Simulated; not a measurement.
**Pt(111) / 6.0 Å vacuum / Rh(111) under bias**

How does Pt(111) / 6.0 Å vacuum / Rh(111) conduct as the bias rises, and where does the voltage fall?

Program: an electronic-structure code. Level of theory: plane-wave DFT, PBEsol, PAW files; density and current solved under bias between two reservoirs (Landauer), atoms on ideal sites; PAW set soft_1. Results are calculated unless marked as measured.

### 1. Starting point

The cell holds 23 atoms: 11 Pt and 12 Rh. Its edges and angles: a = 2.773 Å, b = 2.773 Å, c = 65.356 Å, α = 90.0°, β = 90.0°, γ = 120.0°. It derives from Pt and Rh. Regions: left lead, 11 atoms (11 Pt); right lead, 12 atoms (12 Rh). Vacuum lies along c.

### 2. Under bias

The density is solved on a 8×8 mesh with one point along the slab's normal, since vacuum closes the cell; the transmission takes a finer 18×18 mesh, because tunnelling weighs small parts of the zone. The current is taken at 300 K, and the energy step of 0.036 eV resolves that Fermi function; the density is filled with the wider smearing of 0.1 eV, which the coarser mesh needs. The outer part of each lead acts as a reservoir. Both signs of the bias are run because the two electrodes differ.

File input.yaml:

```yaml
crystal:
  lattice:
    - [2.7731313745, 0.0, 0.0]
    - [-1.3865656872, 2.4016022183, 0.0]
    - [0.0, 0.0, 65.3555180283]
  atoms:
    - { symbol: Pt, position: [0.0, 0.0, 0.1071064879] }
    - { symbol: Pt, position: [0.3333333333, 0.6666666667, 0.1417516465] }
    - { symbol: Pt, position: [0.6666666667, 0.3333333333, 0.176396805] }
    - { symbol: Pt, position: [0.0, 0.0, 0.2110419636] }
    - { symbol: Pt, position: [0.3333333333, 0.6666666667, 0.2456871222] }
    - { symbol: Pt, position: [0.6666666667, 0.3333333333, 0.2803322808] }
    - { symbol: Pt, position: [0.0, 0.0, 0.3149774393] }
    - { symbol: Pt, position: [0.3333333333, 0.6666666667, 0.3496225979] }
    - { symbol: Pt, position: [0.6666666667, 0.3333333333, 0.3842677565] }
    - { symbol: Pt, position: [0.0, 0.0, 0.418912915] }
    - { symbol: Pt, position: [0.3333333333, 0.6666666667, 0.4535580736] }
    - { symbol: Rh, position: [0.0, 0.0, 0.5453636347] }
    - { symbol: Rh, position: [0.3333333333, 0.6666666667, 0.5769572599] }
    - { symbol: Rh, position: [0.6666666667, 0.3333333333, 0.6085508851] }
    - { symbol: Rh, position: [0.0, 0.0, 0.6401445103] }
    - { symbol: Rh, position: [0.3333333333, 0.6666666667, 0.6717381356] }
    - { symbol: Rh, position: [0.6666666667, 0.3333333333, 0.7033317608] }
    - { symbol: Rh, position: [0.0, 0.0, 0.734925386] }
    - { symbol: Rh, position: [0.3333333333, 0.6666666667, 0.7665190112] }
    - { symbol: Rh, position: [0.6666666667, 0.3333333333, 0.7981126364] }
    - { symbol: Rh, position: [0.0, 0.0, 0.8297062617] }
    - { symbol: Rh, position: [0.3333333333, 0.6666666667, 0.8612998869] }
    - { symbol: Rh, position: [0.6666666667, 0.3333333333, 0.8928935121] }
kpoints:
  mp_grid: { grid: [8, 8, 1] }
hamiltonian:
  xc: pbesol
  pseudopotentials: { kind: paw, paw: { folder: soft_1 }, xc_functional: pbe }
scf:
  occupations: { method: fermi_dirac, width: 0.1 }
  max_iter: 80
output:
  current_voltage:
    leads: [[4, 5], [16, 17]]
    bias: [0.8, -0.8, 1.6, -1.6]
    kmesh: [18, 18]
    de: 0.036
    electrode_ends: [10, 11]
  write_potential: true
  write_density: true
  volumetric_format: npy
  elf: true
```

The run is started by

```bash
> dft run input.yaml --threads 4 --pin off --max-ram 15360MiB --backend cpu --events-out ev --progress --plain --runs-dir out
```

Numbers of over 12 decimals in the logs are rounded to 6 here.

Output:

```text
Engine: dft, aarch64-unknown-linux-gnu
Pseudopotentials: kind: paw
Pseudopotential: Pt, paw, valence charge 18, recommended cutoff 420 eV (normal), soft_1/Pt.paw
Pseudopotential: Rh, paw, valence charge 17, recommended cutoff 420 eV (normal), soft_1/Rh.paw
Functional definition: PBEsol
  exchange = pbesol_x
  correlation = pbesol_c
Crystal: 23 atoms, lattice volume = 435.265 Å³
Basis set: ecut = 420 eV, 8559 PW (Γ)
Bands: 242, of which v1, the nominal top of the filled ones, is band 201 counted from 1 (200 counted from 0)
Symmetry: 6 space group operations
Space group: P3m1 (ITA 156), of the structure as read, at distance tolerance 7.6e-5 Å
k-points: 10 of 64 (time reversal used)
Non-local potential: Pt, projectors of the file, l = 0: 3, l = 1: 2, l = 2: 2, l = 3: 1
Non-local potential: Rh, projectors of the file, l = 0: 3, l = 1: 2, l = 2: 2, l = 3: 1
PAW form: soft (Blöchl's): semilocal exchange-correlation on the pseudo side does not see the compensation charge
PAW frozen core: Pt, regenerated for the run's functional, and the local potential with it (the file was generated under x = pbe(κ = 0.804, μ = 0.219515), c = pbe(β = 0.066725))
PAW frozen core: Rh, regenerated for the run's functional, and the local potential with it (the file was generated under x = pbe(κ = 0.804, μ = 0.219515), c = pbe(β = 0.066725))
PAW one-centre angular grid: Pt, 590 points (default); XC on 64 Gauss nodes
PAW one-centre angular grid: Rh, 590 points (default); XC on 64 Gauss nodes
Initial wavefunctions: pseudopotential atomic-orbital guess
Functional: x = pbesol(κ = 0.804, μ = 0.123457), c = pbesol(β = 0.046)
SCF iter   1: F=—  HF=-212318.423001 eV  |F-HF|=—  |Δ(HF+E_count)|=         —  Δρ=1.27e-1  dr2=1.29e4  ethr=3.10e-3  ⟨swp⟩=6.1  Hψ=8699  notcnv=0  defer=62
preconditioner: auto → LDOS  [metal: Δε(μ)=0.015 eV  Ē_g=7.209 eV  σ=0.100 eV  W_gap=0.04  n_scr=134 (ndim 8)  ℏωp=26.3 eV  f_vac=0.216  D(μ)=36.79/eV (n_scr^D=446)  β→1.0]
SCF iter   2: F=—  HF=-212314.808360 eV  |F-HF|=—  |Δ(HF+E_count)|=    3.61e0  Δρ=1.03e-1  dr2=7.49e2  ethr=3.10e-3  ⟨swp⟩=3.0  Hψ=6310  notcnv=0  defer=132
SCF iter   3: F=—  HF=-212300.611919 eV  |F-HF|=—  |Δ(HF+E_count)|=    1.42e1  Δρ=7.99e-3  dr2=2.50e1  ethr=3.10e-3  ⟨swp⟩=2.5  Hψ=5021  notcnv=0  defer=150
SCF iter   4: F=—  HF=-212300.594084 eV  |F-HF|=—  |Δ(HF+E_count)|=   1.78e-2  Δρ=3.29e-3  dr2=4.01e-1  ethr=3.10e-3  ⟨swp⟩=1.5  Hψ=2551  notcnv=0  defer=151
SCF iter   5: F=—  HF=-212300.543267 eV  |F-HF|=—  |Δ(HF+E_count)|=   5.08e-2  Δρ=1.83e-3  dr2=9.52e-2  ethr=9.99e-5  ⟨swp⟩=2.0  Hψ=3472  notcnv=0  defer=151
SCF iter   6: F=—  HF=-212300.542685 eV  |F-HF|=—  |Δ(HF+E_count)|=   5.82e-4  Δρ=9.22e-4  dr2=1.80e-2  ethr=2.37e-5  ⟨swp⟩=1.3  Hψ=2363  notcnv=0  defer=151
SCF iter   7: F=—  HF=-212300.542215 eV  |F-HF|=—  |Δ(HF+E_count)|=   4.70e-4  Δρ=4.40e-4  dr2=4.45e-3  ethr=4.48e-6  ⟨swp⟩=1.6  Hψ=2433  notcnv=0  defer=151
SCF iter   8: F=—  HF=-212300.542223 eV  |F-HF|=—  |Δ(HF+E_count)|=   8.70e-6  Δρ=1.34e-4  dr2=4.28e-4  ethr=1.11e-6  ⟨swp⟩=1.9  Hψ=3152  notcnv=0  defer=151
SCF iter   9: F=—  HF=-212300.542222 eV  |F-HF|=—  |Δ(HF+E_count)|=   1.06e-6  Δρ=4.15e-5  dr2=4.84e-5  ethr=1.07e-7  ⟨swp⟩=1.8  Hψ=2794  notcnv=0  defer=151
SCF iter  10: F=—  HF=-212300.542708 eV  |F-HF|=—  |Δ(HF+E_count)|=   4.86e-4  Δρ=2.33e-5  dr2=3.67e-6  ethr=1.20e-8  ⟨swp⟩=2.0  Hψ=3376  notcnv=0  defer=151
SCF iter  11: F=—  HF=-212300.542708 eV  |F-HF|=—  |Δ(HF+E_count)|=   5.54e-7  Δρ=9.24e-6  dr2=1.21e-6  ethr=9.14e-10  ⟨swp⟩=2.4  Hψ=3620  notcnv=0  defer=151
SCF iter  12: F=—  HF=-212300.542708 eV  |F-HF|=—  |Δ(HF+E_count)|=   5.59e-8  Δρ=3.91e-6  dr2=2.23e-7  ethr=3.01e-10  ⟨swp⟩=2.0  Hψ=3405  notcnv=0  defer=151
SCF iter  13: F=-212300.542708 eV  HF=-212300.542708 eV  |F-HF|=5.84e-8  |Δ(HF+E_count)|=   1.10e-8  Δρ=2.15e-6  dr2=6.27e-8  ethr=2.49e-11  ⟨swp⟩=12.5  Hψ=8219  notcnv=0
SCF 1 converged in 13 iterations: F = -212300.542708 eV  dr2 = 6.27e-8
  greatest PAW one-centre occupation: 1.000 electrons in one spin orbital (limit 2), on the Pt atom at site 8 (counted from 0), in its partial waves of l = 0
bias +0 V, iteration  1: dr2 1.31e-1 eV, mean Fermi level 15.9584 eV
bias +0 V, iteration  2: dr2 1.46e-2 eV, mean Fermi level 15.9597 eV
bias +0 V, iteration  3: dr2 2.05e-3 eV, mean Fermi level 15.9592 eV
bias +0 V, iteration  4: dr2 2.34e-4 eV, mean Fermi level 15.9605 eV
bias +0 V, iteration  5: dr2 9.29e-5 eV, mean Fermi level 15.9609 eV
bias +0 V, iteration  6: dr2 1.89e-5 eV, mean Fermi level 15.9608 eV
bias +0 V, iteration  7: dr2 1.01e-6 eV, mean Fermi level 15.9609 eV
bias +0 V, iteration  8: dr2 3.47e-7 eV, mean Fermi level 15.9609 eV
bias +0 V, iteration  9: dr2 3.94e-8 eV, mean Fermi level 15.9609 eV
bias +0.8 V, iteration  1: dr2 4.01e3 eV, mean Fermi level 15.9984 eV
bias +0.8 V, iteration  2: dr2 1.28e3 eV, mean Fermi level 15.9675 eV
bias +0.8 V, iteration  3: dr2 1.47e0 eV, mean Fermi level 15.9603 eV
bias +0.8 V, iteration  4: dr2 4.71e0 eV, mean Fermi level 15.9643 eV
bias +0.8 V, iteration  5: dr2 1.50e-2 eV, mean Fermi level 15.9640 eV
bias +0.8 V, iteration  6: dr2 6.82e-2 eV, mean Fermi level 15.9639 eV
bias +0.8 V, iteration  7: dr2 1.13e-3 eV, mean Fermi level 15.9635 eV
bias +0.8 V, iteration  8: dr2 2.79e-3 eV, mean Fermi level 15.9634 eV
bias +0.8 V, iteration  9: dr2 2.20e-4 eV, mean Fermi level 15.9632 eV
bias +0.8 V, iteration 10: dr2 2.12e-5 eV, mean Fermi level 15.9633 eV
bias +0.8 V, iteration 11: dr2 2.96e-6 eV, mean Fermi level 15.9633 eV
bias +0.8 V, iteration 12: dr2 4.64e-7 eV, mean Fermi level 15.9633 eV
bias +0.8 V, iteration 13: dr2 1.08e-7 eV, mean Fermi level 15.9633 eV
bias +0.8 V, iteration 14: dr2 6.74e-9 eV, mean Fermi level 15.9633 eV
bias -0.8 V, iteration  1: dr2 1.54e-3 eV, mean Fermi level 15.9583 eV
bias -0.8 V, iteration  2: dr2 5.21e-4 eV, mean Fermi level 15.9585 eV
bias -0.8 V, iteration  3: dr2 2.25e-4 eV, mean Fermi level 15.9584 eV
bias -0.8 V, iteration  4: dr2 1.40e-5 eV, mean Fermi level 15.9584 eV
bias -0.8 V, iteration  5: dr2 1.11e-5 eV, mean Fermi level 15.9584 eV
bias -0.8 V, iteration  6: dr2 4.58e-7 eV, mean Fermi level 15.9584 eV
bias -0.8 V, iteration  7: dr2 6.19e-7 eV, mean Fermi level 15.9584 eV
bias -0.8 V, iteration  8: dr2 7.26e-8 eV, mean Fermi level 15.9584 eV
bias +1.6 V, iteration  1: dr2 7.63e-3 eV, mean Fermi level 15.9659 eV
bias +1.6 V, iteration  2: dr2 1.05e-3 eV, mean Fermi level 15.9637 eV
bias +1.6 V, iteration  3: dr2 3.71e-4 eV, mean Fermi level 15.9642 eV
bias +1.6 V, iteration  4: dr2 1.88e-4 eV, mean Fermi level 15.9640 eV
bias +1.6 V, iteration  5: dr2 3.58e-6 eV, mean Fermi level 15.9639 eV
bias +1.6 V, iteration  6: dr2 8.74e-7 eV, mean Fermi level 15.9639 eV
bias +1.6 V, iteration  7: dr2 1.61e-7 eV, mean Fermi level 15.9639 eV
bias +1.6 V, iteration  8: dr2 1.60e-8 eV, mean Fermi level 15.9639 eV
bias -1.6 V, iteration  1: dr2 4.23e-3 eV, mean Fermi level 15.9581 eV
bias -1.6 V, iteration  2: dr2 7.57e-2 eV, mean Fermi level 15.9576 eV
bias -1.6 V, iteration  3: dr2 6.96e-2 eV, mean Fermi level 15.9578 eV
bias -1.6 V, iteration  4: dr2 2.96e-3 eV, mean Fermi level 15.9577 eV
bias -1.6 V, iteration  5: dr2 2.97e-4 eV, mean Fermi level 15.9575 eV
bias -1.6 V, iteration  6: dr2 6.84e-5 eV, mean Fermi level 15.9574 eV
bias -1.6 V, iteration  7: dr2 1.71e-4 eV, mean Fermi level 15.9574 eV
bias -1.6 V, iteration  8: dr2 7.58e-4 eV, mean Fermi level 15.9573 eV
bias -1.6 V, iteration  9: dr2 1.66e-5 eV, mean Fermi level 15.9573 eV
bias -1.6 V, iteration 10: dr2 6.47e-6 eV, mean Fermi level 15.9573 eV
bias -1.6 V, iteration 11: dr2 4.35e-6 eV, mean Fermi level 15.9573 eV
bias -1.6 V, iteration 12: dr2 1.15e-6 eV, mean Fermi level 15.9572 eV
bias -1.6 V, iteration 13: dr2 2.02e-6 eV, mean Fermi level 15.9572 eV
bias -1.6 V, iteration 14: dr2 4.01e-7 eV, mean Fermi level 15.9572 eV
bias -1.6 V, iteration 15: dr2 8.02e-8 eV, mean Fermi level 15.9572 eV
transmission: 152 of 1517 steps passed
transmission: 304 of 1517 steps passed
[...]
transmission: 1517 of 1517 steps passed
WARN: The output density's exchange-correlation potential varies sharply where the density is thin. Do not read a vacuum level from v_tot or v_xc, or from such a field of the output density. On a cell that repeats whose density bears no net charge and no dipole along the vacuum's axis use v_es (v_loc + v_h of the components); under efield.dipole_correction with no amplitude use v_es + v_field, which holds any externa [...]
SCF converged after 13 iterations
Free energy (F): -212300.542708 eV
Harris-Foulkes:  -212300.542708 eV  (|F-HF|=5.84e-8)
Internal energy: -212299.276505 eV  (E = F + TS)
E sigma→0 (E₀):  -212299.909606 eV
Entropy (-TS):   -1.266203 eV (-55.052 meV/atom)
Fermi energy:    15.955008 eV
--- Per-component energies (eV) ---
  E_band       = -5175.938313
  E_kinetic    = 13002.945911
  E_local      = -653853.240071  (includes V_loc(G=0)·N_el)
  E_nonlocal   = 5885.572898
  E_hartree    = 321394.268229
  E_xc         = -4942.180879
  E_vxc        = -6003.129193  (∫ρ·V_xc dr)
  E_paw        = -145287.670451  (= ΣΔE_a)
  E_vpaw       = -6996.601322  (= ΣTr[D̂ρ^β])
  E_aug_tail   = 0.012917  (compensation charges beyond the density's cutoff)
  E_ewald      = 251494.543192
  E_core_change = 6.471750  (= ΣΔE_core)
  E_smearing   = -1.266203  (= −TS)
  E_closure    = 0.000000  (closes the sum)
  Σ components = -212300.542708   (vs F -212300.542708, Δ=0.00e0)
--- Band table (eV; the first three rows and the last of 10) ---
  k-point 0: bands = [... 197 lower, 14.8972, 14.8972, 14.9695, 15.0453, 15.0453, 15.0463, 15.0463, 15.0820, ... 37 higher]
  k-point 1: bands = [... 197 lower, 14.8017, 14.8037, 14.9097, 14.9501, 15.0548, 15.0736, 15.0831, 15.1293, ... 37 higher]
  k-point 2: bands = [... 197 lower, 14.9929, 15.0098, 15.0836, 15.0842, 15.1725, 15.2546, 15.2639, 15.4543, ... 37 higher]
  k-point 9: bands = [... 197 lower, 16.0079, 16.0783, 16.1739, 16.2429, 16.3390, 16.3653, 16.4343, 16.4756, ... 37 higher]
--- Current–voltage curve ---
  leads      : [4, 5] from 7.00 to 29.64 and [16, 17] from 35.64 to 58.36 Å, reservoirs outside 21.41 and 43.90
  electrodes : end at 29.64 and 35.64 Å
  density    : 258 bands, filled at a thermal energy of 1.000e-1 eV; current at 300 K
  bias (V)   current (A)   every other point   every other energy   edges, levels   drop (V)   electrons moved   misfit (meV)   iterations
        +0      0.0000e0            0.0000e0             0.0000e0        0.0000e0     +0.000            0.00e0           32.6   9
      +0.8     5.2303e-7           3.4913e-7            5.2368e-7       5.1962e-9     +0.797           9.44e-3           31.5   14
      -0.8    -4.3264e-7          -4.0124e-7           -4.3209e-7       6.3479e-8     -0.797          -9.08e-3           33.3   8
      +1.6     1.0552e-6           9.5469e-7            1.0550e-6       6.5557e-9     +1.594           1.90e-2           30.6   8
      -1.6    -8.3129e-7          -8.4621e-7           -8.3162e-7      1.5998e-10     -1.595          -1.90e-2           33.9   15
  At 0 V the conductance is 4.7081e-7 S, 7.0693e12 S/m².
```

The job ended after 17 min (4 threads of Arm Neoverse V1, shared host; peak memory 3.1 GiB; 61 min of CPU time).

This step gave:

```
free energy                               : -212300.5427 eV
energy at zero smearing                   : -212299.9096 eV
Fermi energy                              : 15.96 eV
conductance at 0 V                        : 7.07e12 S/m²
conductance at 0 V per cell               : 0.006077 G₀
current at 0.8 V                          : 5.23e-7 A
voltage drop at 0.8 V                     : 0.7972 V
current at -0.8 V                         : -4.33e-7 A
voltage drop at -0.8 V                    : -0.7972 V
current at 1.6 V                          : 1.06e-6 A
voltage drop at 1.6 V                     : 1.594 V
current at -1.6 V                         : -8.31e-7 A
voltage drop at -1.6 V                    : -1.595 V
cell area                                 : 6.660 Å²
I/V at the lowest positive bias, per cell : 0.008438 G₀
```

Cell area 6.660 Å². Table of current through one cell, I by bias:

```tsv
bias (V)	current through one cell, I (μA)
-1.60	-0.831
-0.80	-0.433
0.00	0
0.80	0.523
1.60	1.06
```

Curves for up to five of the biases; the window between the two Fermi levels is ±V/2. Transmission per spin, zone mean against energy, zero at the mean Fermi level; read off at these points:

```tsv
energy (eV)	0 V	0.8 V	-0.8 V	1.6 V	-1.6 V
-1.00	-	-	-	0.00676	0.00264
-0.90	-	-	-	0.00460	0.00268
-0.80	-	-	-	0.00539	0.00253
-0.70	-	-	-	0.00797	0.00303
-0.65	-	0.00906	0.00750	0.0106	0.00297
-0.60	-	0.00800	0.00568	0.0100	0.00319
-0.50	-	0.00782	0.00456	0.00921	0.00387
-0.40	-	0.0125	0.00609	0.00775	0.00624
-0.36	-	0.0136	0.00660	0.00731	0.00625
-0.30	-	0.0120	0.00572	0.00702	0.00796
-0.20	0.00696	0.0106	0.00654	0.00682	0.00578
-0.10	0.00598	0.00854	0.00619	0.00835	0.00523
-0.04	0.00612	0.00773	0.00713	0.0125	0.00577
0.00	0.00586	0.00721	0.00715	0.0144	0.0110
0.10	0.00639	0.00671	0.00774	0.0104	0.00651
0.20	0.00710	0.00663	0.00713	0.00811	0.00789
0.22	0.00714	0.00668	0.00703	0.00794	0.00789
0.30	-	0.00617	0.00699	0.00782	0.00763
0.40	-	0.00589	0.00774	0.00727	0.00892
0.47	-	0.00584	0.00818	0.00755	0.00873
0.50	-	0.00598	0.00606	0.00749	0.00959
0.60	-	0.00636	0.00600	0.00789	0.00840
0.70	-	-	-	0.00786	0.00799
0.80	-	-	-	0.00797	0.00873
0.90	-	-	-	0.00881	0.00934
1.00	-	-	-	0.00931	0.00759
```

Open channels of the leads at 0 V, zone mean against energy, zero at the Fermi level:

```tsv
energy (eV)	channels left	channels right
-0.288	1.90	1.81
-0.252	1.97	1.81
-0.216	2.06	1.81
-0.180	2.06	1.74
-0.144	2.04	1.72
-0.108	1.93	1.74
-0.072	1.93	1.80
-0.036	1.91	1.80
0.000	1.88	1.93
0.036	1.80	1.96
0.072	1.72	1.98
0.108	1.60	2.07
0.144	1.44	2.09
0.180	1.29	2.17
0.216	1.23	2.19
0.252	1.21	2.27
0.288	1.05	2.31
```

Table of Hartree potential energy less that at 0 V, planar mean by z:

```tsv
z (Å)	0.8 V (eV)	-0.8 V (eV)	1.6 V (eV)	-1.6 V (eV)
2.5	0.185	-0.190	0.367	-0.371
5.0	0.364	-0.367	0.724	-0.726
7.5	0.402	-0.402	0.802	-0.803
10.0	0.402	-0.402	0.803	-0.803
12.5	0.402	-0.403	0.803	-0.804
15.0	0.402	-0.401	0.801	-0.802
17.5	0.401	-0.401	0.800	-0.801
20.0	0.401	-0.401	0.799	-0.801
22.5	0.402	-0.401	0.802	-0.801
25.0	0.403	-0.403	0.803	-0.804
27.5	0.402	-0.402	0.803	-0.804
30.0	0.399	-0.396	0.797	-0.799
32.5	0.0182	-0.00388	0.0660	-0.0349
35.0	-0.403	0.401	-0.806	0.803
37.5	-0.398	0.397	-0.797	0.795
40.0	-0.397	0.396	-0.795	0.794
42.5	-0.396	0.396	-0.794	0.793
45.0	-0.395	0.395	-0.791	0.792
47.5	-0.396	0.396	-0.794	0.794
50.0	-0.397	0.397	-0.797	0.796
52.5	-0.398	0.397	-0.797	0.796
55.0	-0.397	0.397	-0.796	0.796
57.5	-0.398	0.397	-0.796	0.795
60.0	-0.381	0.381	-0.764	0.763
62.5	-0.215	0.211	-0.428	0.425
65.0	-0.0287	0.0238	-0.0569	0.0528
```

Electrostatic potential energy in the ca plane at fractional y = 0.667, with atoms of Pt and Rh within 0.2 Å of it. With pseudopotentials it is smooth inside the atoms' cores, unlike the true potential.

Ten even steps from '0' (-51 eV) to '9' (21 eV), each cell a mean:
```
64578875578998899999999999998656899989997557
64578875578998899999999999998656899989997557
76789987789986579999999999999877898667898778
88899998899841137999999999999988985212689889
99999999999720005999999999999999983000489999
99999999999720005999999999999999983000489999
98899998899841027999999999999988985112689889
87789987789975568999999999999877898656898778
```
Columns run along c (16.0 Å, from fractional 0.38 to 0.62 of the cell; values clipped at the 3rd and 97th percentile), rows up along a (2.8 Å). Atoms in or near the plane, at fractional coordinates: Pt at (0.45, 0.33), Rh at (0.58, 0.33).

[end of part 1 of 2]

[Logs are printed without paths, hosts, clocks, repeated set-up lines and the standing remarks that a program may print on its own settings, such as how far it seeks lower states.]

[Hosts, paths, dates, database ids (printed as entryN), source tags and the programs' standing remarks are cut or masked in the printed files.]
